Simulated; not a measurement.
# Band gap of SnC (honeycomb multilayer) from density functionals to GW, part 2 of 2

What gap does each level of theory give for SnC (honeycomb multilayer), and in what time?

Density functionals, hybrids and G0W0, plane waves, PAW. Known limits of the many-body steps: finite bands, screening cutoff and k mesh; no spin-orbit coupling in G0W0; screening cutoff under 40 eV in some runs.

So far. Step 4 (HSE06 on the 6×6×1 mesh): Over mesh and listed points the gap is 1.324 eV, from k = (0.133, 0.133, 0.000) to k = Γ. The least direct gap found is 1.898 eV, at k = Γ. On the 6×6×1 mesh alone the same run gives 1.377 eV, so that mesh misses an edge of HSE06: 1.377 − 1.324 = +0.053 eV. HSE06 against PBEsol: 1.324 − 0.426 = +0.898 eV, with the same mesh, files and cutoff, and both edges at the same k points. The program's warnings for this run: metallic iterate; xc potential rough in thin density.

In doubt: masses and optical values from hybrid runs of this build are listed as unsure, which bears on the screening that GW takes from such a start.

### 6. G0W0@HSE06, 6×6×1 mesh, 214 empty bands, screening to 39 eV, PAW set soft_1 files

This step: G0W0 on HSE06, plane waves, PAW; PAW set soft_1.

The input, input.yaml:

```yaml
crystal:
  lattice:
    - [3.6582831931, 0.0, 0.0]
    - [-1.8291415966, 3.1681661795, 0.0]
    - [0.0, 0.0, 33.5]
  atoms:
    - { symbol: Sn, position: [0.3333333333, 0.6666666667, 0.4233682527] }
    - { symbol: C, position: [0.6666666667, 0.3333333333, 0.4245839121] }
    - { symbol: Sn, position: [0.6666666667, 0.3333333333, 0.5] }
    - { symbol: C, position: [0.3333333333, 0.6666666667, 0.5] }
    - { symbol: Sn, position: [0.3333333333, 0.6666666667, 0.5766317473] }
    - { symbol: C, position: [0.6666666667, 0.3333333333, 0.5754160879] }
  periodic: [true, true, false]
kpoints:
  mp_grid: { grid: [6, 6, 1] }
hamiltonian:
  xc: hse06
  pseudopotentials: { kind: paw, paw: { folder: soft_1 } }
scf:
  occupations: { method: fixed }
gw:
  n_empty_bands: 214
  ecut_chi: 39
  qp_bands: [v2, c2]
  qp_kpoints: band_edges
  screening: { model: contour_deformation }
```

Started as:

```sh
$ dft run input.yaml --threads 4 --pin off --max-ram 17510MiB --backend cpu --events-out ev --progress --plain --runs-dir out
```

Numbers of over 12 decimals in the logs are rounded to 6 here.

Output:

```text
[...]
Crystal: 6 atoms, lattice volume = 388.267 Å³
Basis set: ecut = 420 eV, 7479 PW (Γ)
Bands: 33, of which v1, the nominal top of the filled ones, is band 27 counted from 1 (26 counted from 0)
Symmetry: 12 space group operations
[...]
k-points: 7 of 36 (time reversal used)
[...]
1    28     -1.8281   -10.2977    -3.2041   -14.3649  0.7971    -0.9503    -0.9650  root
     1    29     -1.4818    -8.3753    -2.9095   -11.9206  0.7928    -0.8375    -0.8460  root
[...]
6    26     -6.4704   -16.4787     2.2735   -14.5636  0.7574    -6.1148    -6.1121  root
     6    27     -4.5440   -16.6504     1.9354   -15.1197  0.7697    -4.1418    -4.1392  root
     6    28     -1.4269    -7.3603    -3.0992   -10.9713  0.7930    -0.9097    -0.9151  root
     6    29     -0.1753    -7.8798    -3.3736   -11.9048  0.7621     0.4893     0.4760  root
[key lines of the parts left out:]
Free energy (F): -18830.708075 eV
Fermi energy:    -4.543964 eV
```

The job ended after 6.6 min (4 threads of Arm Neoverse V1, shared host; peak memory 10 GiB).

This step gave:

```yaml
bands_summed: 241
plane_waves_in_the_screening_matrix: 197
g0w0_gap_over_the_corrected_points: 1.828 eV
k_of_the_valence_top: 0.1667, 0.1667, 0
k_of_the_conduction_bottom: 0, 0, 0
starting_gap_on_the_mesh: 1.377 eV
z_at_the_valence_top: 0.7698
z_at_the_conduction_bottom: 0.8009
least_direct_g0w0_gap_over_the_corrected_points: 2.279 eV
```

Over all 7 irreducible mesh points the G0W0 gap is 1.828 eV, from k = (0.167, 0.167, 0.000) to k = Γ. The HSE06 gap of this run on the mesh is 1.377 eV. Other states bound it: the two that bound the G0W0 gap lie 1.393 eV apart in HSE06, so state for state the correction is 1.828 − 1.393 = +0.435 eV, while gap against gap it is 1.828 − 1.377 = +0.451 eV. G0W0@HSE06 against G0W0@PBEsol with 489 bands: 1.828 − 1.339 = +0.489 eV. The runs also differ in empty bands (462 and 214) and screening cutoff (eV) (65.0 and 39), so how much of this comes from the start alone is not known. The program's warnings for this run: metallic iterate.

### 7. Gap and time by level

Each gap is the least one over the points named; times are wall times on shared hosts, not benchmarks. A G0W0 time includes the run's own self-consistent start. Runs with listed points see these and the mesh alone, so an edge that moves elsewhere is missed. Rows marked * are further runs, not shown as steps, whose inputs differ from the G0W0 step on the same start in the columns given; solver thresholds can differ too.

```csv
level,mesh,"files, cutoff","bands summed, screening",points,gap (eV),valence top,conduction bottom,least direct gap (eV),time
PBEsol,6×6×1,"soft_1 PAW, 420 eV",-,mesh and path,0.426,"(0.133, 0.133, 0.000)",Γ,0.990,9.4 s
PBEsol+SOC,6×6×1,"soft_1 PAW, 420 eV",-,mesh and listed points,0.422,"(0.133, 0.133, 0.000)",Γ,0.963,32 s
HSE06,6×6×1,"soft_1 PAW, 420 eV",-,mesh and listed points,1.324,"(0.133, 0.133, 0.000)",Γ,1.898,2.1 min
G0W0@PBEsol*,6×6×1,"soft_1 PAW, 420 eV","217, 36 eV",all 7 irreducible mesh points,1.281,"(0.167, 0.167, 0.000)",Γ,1.744,88 s
G0W0@PBEsol,6×6×1,"soft_1 PAW, 420 eV","489, 65 eV",all 7 irreducible mesh points,1.339,"(0.167, 0.167, 0.000)",Γ,1.837,7.4 min
G0W0@HSE06,6×6×1,"soft_1 PAW, 420 eV","241, 39 eV",all 7 irreducible mesh points,1.828,"(0.167, 0.167, 0.000)",Γ,2.279,6.6 min
```

### 8. Outcome

| Property | Result |
| --- | --- |
| PBEsol, over mesh and path | 0.426 eV |
| PBEsol+SOC, over mesh and listed points | 0.422 eV |
| HSE06, over mesh and listed points | 1.324 eV |
| G0W0@PBEsol (489 bands, 6×6×1), over all 7 irreducible mesh points | 1.339 eV |
| G0W0@HSE06, over all 7 irreducible mesh points | 1.828 eV |
| known limits | finite bands, screening cutoff and k mesh; no spin-orbit coupling in G0W0; screening cutoff under 40 eV in some runs |

**Reading.** The rows run from 0.422 eV (PBEsol+SOC) to 1.828 eV (G0W0@HSE06). They differ in bands and screening cutoff of G0W0 and the points over which the gap was sought as well as in level, so only pairs that share these are like for like. PBEsol+SOC against PBEsol: 0.422 − 0.426 = −0.004 eV, with the same mesh, set of files (read in its fully relativistic form for the spin-orbit run) and cutoff, and both edges at the same k points. The spin-orbit run sees mesh and listed points alone, so its gap is an upper bound: the coupling can move an edge off these points, the more so as this crystal has no centre of inversion, and the change over the zone, its sign included where it is small, is not known. HSE06 against PBEsol: 1.324 − 0.426 = +0.898 eV, with the same mesh, files and cutoff, and both edges at the same k points. G0W0@PBEsol (489 bands, 6×6×1) moves the gap of its own start on the mesh by 1.339 − 0.465 = +0.874 eV, with other states at the edges (they lie 0.482 eV apart at the start). Over mesh and path, PBEsol puts the valence top at k = (0.133, 0.133, 0.000), where no G0W0 correction was computed. The G0W0 gap over the whole zone is therefore not known from this run; at its settings it can only be equal to or under the 1.339 eV found, and no correction is carried over from another point. For the start itself the gap is 0.426 eV over mesh and path and 0.465 eV on the mesh of the G0W0 run. G0W0@HSE06 moves the gap of its own start on the mesh by 1.828 − 1.377 = +0.451 eV, with other states at the edges (they lie 1.393 eV apart at the start). Over mesh and listed points, HSE06 puts the valence top at k = (0.133, 0.133, 0.000), where no G0W0 correction was computed. The G0W0 gap over the whole zone is therefore not known from this run; at its settings it can only be equal to or under the 1.828 eV found, and no correction is carried over from another point. For the start itself the gap is 1.324 eV over mesh and listed points and 1.377 eV on the mesh of the G0W0 run. What spin-orbit coupling does to the G0W0 levels was not computed, so no sum with the G0W0 gap is formed. For G0W0@PBEsol: from 217 bands and 36 eV to 489 bands and 65 eV the gap moves by 1.339 − 1.281 = +0.058 eV; bands and screening cutoff rise together, so their parts are not told apart. Two runs can't test a law of convergence, so the limit is not known. The other G0W0 rows are shown at one basis each (241 bands), so their distance from the limit is not known here. For G0W0@HSE06: the program's warnings for this run: metallic iterate. The G0W0 runs are scalar-relativistic. No pair of G0W0 runs that differ in the mesh alone is shown (6×6×1 is a supercell whose nearest images lie 22 Å apart), so the error from the mesh is not known here. G0W0 is shown with one set of atomic data (soft_1 PAW), so the error from the files is not known here. A screening cutoff under 40 eV is crude: G0W0@HSE06 with 241 bands at 39 eV and G0W0@PBEsol with 217 bands at 36 eV. Here neighbouring layers have come within bonding distance, so this is no stack of separate sheets.

[Paths, hosts, dates, memory and timing lines, banners, echoed tables and standing remarks are left out of the program output.]

[Logs are printed without paths, hosts, clocks, repeated set-up lines and the standing remarks that a program may print on its own settings, such as how far it seeks lower states.]

[Runs of the session that timed out or met a known fault of the program may be left out.]

[Cells called generated may have been cut or substituted from an entry of the Crystallography Open Database or the Materials Project.]

[Hosts, paths, dates, database ids (printed as entryN), source tags and the programs' standing remarks are cut or masked in the printed files.]
